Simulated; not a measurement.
**One crystal, many levels of theory: SnSeS (1T monolayer)**

Aim: the gap of SnSeS (1T monolayer) at several levels of theory on one structure, with the time that each takes.

Method: density functionals, hybrids and G0W0, plane waves, PAW.

Report form: the programs' logs are mostly left out.

**1. Set-up**

The cell holds 3 atoms: 1 Sn, 1 S and 1 Se. Its edges and angles: a = 3.697 Å, b = 3.697 Å, c = 29.300 Å, α = 90.0°, β = 90.0°, γ = 120.0°. Vacuum lies along c.

The structure was relaxed with PBEsol-D3(BJ). The runs that relaxed it are not among those shown. The Coulomb interaction is cut off across the vacuum.

**2. PBEsol on the 6×6×1 mesh**

Levels along a band path, at the cheap level, show where the edges lie and whether the meshes to come will hold them.

This step: DFT, PBEsol, plane waves, PAW; PAW set soft_1.

input.yaml

```yaml
crystal:
  lattice:
    - [3.6969607494, 0.0, 0.0]
    - [-1.8484803747, 3.2016619258, 0.0]
    - [0.0, 0.0, 29.3]
  atoms:
    - { symbol: Sn, position: [0.0, 0.0, 0.5026077212] }
    - { symbol: S, position: [0.3333333333, 0.6666666667, 0.5523909744] }
    - { symbol: Se, position: [0.6666666667, 0.3333333333, 0.4476090256] }
  periodic: [true, true, false]
kpoints:
  mp_grid: { grid: [6, 6, 1] }
  band_path:
    path:
      - [0, 0, 0]
      - [0.5, 0, 0]
      - [0.3333333333333, 0.3333333333333, 0]
      - [0, 0, 0]
    npoints: 10
hamiltonian:
  xc: pbesol
  pseudopotentials: { kind: paw, paw: { folder: soft_1 }, xc_functional: pbe }
scf:
  occupations: { method: fermi_dirac, width: 0.02 }
  n_extra_bands: 5
output:
  eigenvalues: true
  write_density: true
  write_potential: true
  elf: true
  volumetric_format: npy
```

Launch:

```
$ dft run input.yaml --threads 8 --pin off --max-ram 17510MiB --backend cpu --events-out ev --progress --plain --runs-dir out
```

Run time: 3.1 s. Hardware: 8 threads of Arm Neoverse V1, shared host; peak memory 0.72 GiB; 22 s of CPU time.

This step gave:

```
filled bands                    : 18
gap                             : 0.8725 eV
valence top at                  : Γ
conduction bottom at            : M
least direct gap                : 1.368 eV
cell height                     : 29.30 Å
thickness between outer atoms   : 3.070 Å
ionisation potential (top face) : 6.234 eV
electron affinity (top face)    : 5.361 eV
```

The gap is indirect, with the least direct gap 0.50 eV higher.

**3. PBEsol+SOC on the 6×6×1 mesh**

The many-body steps leave out spin-orbit coupling, so its effect is taken from a two-component run, with twice the bands.

This step: DFT, PBEsol with spin-orbit coupling, plane waves, PAW; PAW set soft_1.

input.yaml

```yaml
crystal:
  lattice:
    - [3.6969607494, 0.0, 0.0]
    - [-1.8484803747, 3.2016619258, 0.0]
    - [0.0, 0.0, 29.3]
  atoms:
    - { symbol: Sn, position: [0.0, 0.0, 0.5026077212] }
    - { symbol: S, position: [0.3333333333, 0.6666666667, 0.5523909744] }
    - { symbol: Se, position: [0.6666666667, 0.3333333333, 0.4476090256] }
  periodic: [true, true, false]
kpoints:
  mp_grid: { grid: [6, 6, 1] }
  band_path:
    path: [[0.0, 0.0, 0.0], [0.5, 0.0, 0.0], [0.3333333333, 0.3333333333, 0.0]]
    npoints: 1
hamiltonian:
  xc: pbesol
  pseudopotentials: { kind: paw_fr, paw: { folder: soft_1 }, xc_functional: pbe }
scf:
  occupations: { method: fermi_dirac, width: 0.02 }
  n_extra_bands: 10
magnetization:
  noncollinear: true
  spin_orbit: true
output:
  eigenvalues: true
```

Elapsed: 8.4 s, on 8 threads; peak memory 1.8 GiB.

Numbers from this step:

```yaml
gap: 0.7374 eV
valence_top_at: Γ
conduction_bottom_at: M
least_direct_gap: 1.364 eV
cell_height: 29.30 Å
thickness_between_outer_atoms: 3.070 Å
ionisation_potential_top_face: 6.092 eV
electron_affinity_top_face: 5.354 eV
```

The gap stands −0.14 eV against PBEsol.

**4. HSE06 on the 6×6×1 mesh**

The screened hybrid is the usual rung above semilocal functionals: a quarter of exact exchange, cut off beyond a few ångström.

This step: DFT, HSE06, plane waves, PAW; PAW set soft_1.

input.yaml, the sections that differ from step 3:

```yaml
hamiltonian:
  xc: hse06
  pseudopotentials: { kind: paw, paw: { folder: soft_1 } }
scf:
  occupations: { method: fixed }
  n_extra_bands: 5
# crystal, kpoints, output: as in step 3
# magnetization: removed
```

Run time: 39 s. Hardware: 8 threads; peak memory 5 GiB; 4.6 min of CPU time.

This step gave:

```
gap                             : 1.649 eV
valence top at                  : Γ
conduction bottom at            : M
least direct gap                : 2.195 eV
ionisation potential (top face) : 6.776 eV
electron affinity (top face)    : 5.128 eV
```

The gap stands +0.78 eV against PBEsol.

**5. G0W0@PBEsol, 6×6×1 mesh, 511 empty bands, screening to 75 eV, PAW set soft_1 files**

G0W0 replaces the xc potential by the self-energy, built once from these orbitals. Only a window of levels is corrected, while the sums run over the empty bands that the input names. This step takes PAW set soft_1 files.

This step: G0W0 on PBEsol, plane waves, PAW; PAW set soft_1.

input.yaml

```yaml
crystal:
  lattice:
    - [3.6969607494, 0.0, 0.0]
    - [-1.8484803747, 3.2016619258, 0.0]
    - [0.0, 0.0, 29.3]
  atoms:
    - { symbol: Sn, position: [0.0, 0.0, 0.5026077212] }
    - { symbol: S, position: [0.3333333333, 0.6666666667, 0.5523909744] }
    - { symbol: Se, position: [0.6666666667, 0.3333333333, 0.4476090256] }
  periodic: [true, true, false]
kpoints:
  mp_grid: { grid: [6, 6, 1] }
hamiltonian:
  xc: pbesol
  pseudopotentials: { kind: paw, paw: { folder: soft_1 }, xc_functional: pbe }
scf:
  occupations: { method: fixed }
  convergence: { dr2_threshold: 1.0e-10 }
gw:
  n_empty_bands: 511
  ecut_chi: 75.0
  qp_bands: [v2, c2]
  qp_kpoints: band_edges
  screening: { model: contour_deformation }
```

Elapsed: 4.4 min, on 8 threads; peak memory 8.6 GiB; 33 min of CPU time.

This step gave:

| Item | Value |
| --- | --- |
| bands summed | 529 |
| plane waves in the screening matrix | 539 |
| G0W0 gap on the mesh | 1.995 eV |
| k of the valence top | 0, 0, 0 |
| k of the conduction bottom | 0, -0.5, 0 |
| starting gap on the mesh | 0.8725 eV |
| least direct G0W0 gap on the computed points | 2.523 eV |

The gap on the mesh goes from 0.87 eV to 2.00 eV, a correction of +1.12 eV. Between the two edge states, bare exchange in place of the xc potential would open the gap by 5.48 eV, and correlation takes back 4.36 eV.

**6. The ladder**

Times are wall times on 8 threads of Arm Neoverse V1, shared host, good to a factor of about two. G0W0 rows are gaps on the mesh, lowered by the amount that the mesh misses the start's edges, a rough step that assumes the same correction there, and left as they are where G0W0 moved an edge. Each GW time includes its own self-consistent start, and the row with a band path holds that path's cost.

```
      level   mesh  empty bands, cutoff  gap (eV)  least direct gap (eV)     time
     PBEsol  6×6×1                    -      0.87                   1.37    3.1 s
 PBEsol+SOC  6×6×1                    -      0.74                   1.36    8.4 s
      HSE06  6×6×1                    -      1.65                   2.19     39 s
G0W0@PBEsol  6×6×1           511, 75 eV      2.00                      -  4.4 min
```

**7. Outcome**

| Property | Result |
| --- | --- |
| PBEsol | 0.87 eV |
| PBEsol+SOC | 0.74 eV |
| HSE06 | 1.65 eV |
| G0W0@PBEsol | 2.00 eV (529 bands) |
| how G0W0 is read | gap on the mesh, lowered by the amount that the mesh misses the start's edges, a rough step that assumes the same correction there |
| known limits | not at the basis limit; coarse mesh for a sheet; no spin-orbit coupling |

What this shows: No functional comes within 0.25 eV of G0W0@PBEsol. Of the functionals, HSE06 lies nearest G0W0@PBEsol (−0.35 eV), at 0.15 times its time. Spin-orbit coupling changes the PBEsol gap by −0.14 eV; only rows marked SOC hold it. Bands and cutoff are finite, so the gap is not at the basis limit. The miss can reach some tenths of an eV and take either sign; the mesh is an error of its own. The mesh in the plane is coarse for a sheet; gap and any exciton binding can still move on denser ones.

[Paths, hosts, dates, memory and timing lines, banners, echoed tables and standing remarks are left out of the program output.]

[Logs are printed without paths, hosts, clocks, repeated set-up lines and the standing remarks that a program may print on its own settings, such as how far it seeks lower states.]

[Runs of the session that timed out or met a known fault of the program may be left out.]

[Cells called generated may have been cut or substituted from an entry of the Crystallography Open Database or the Materials Project.]

[Hosts, paths, dates, database ids (printed as entryN), source tags and the programs' standing remarks are cut or masked in the printed files.]
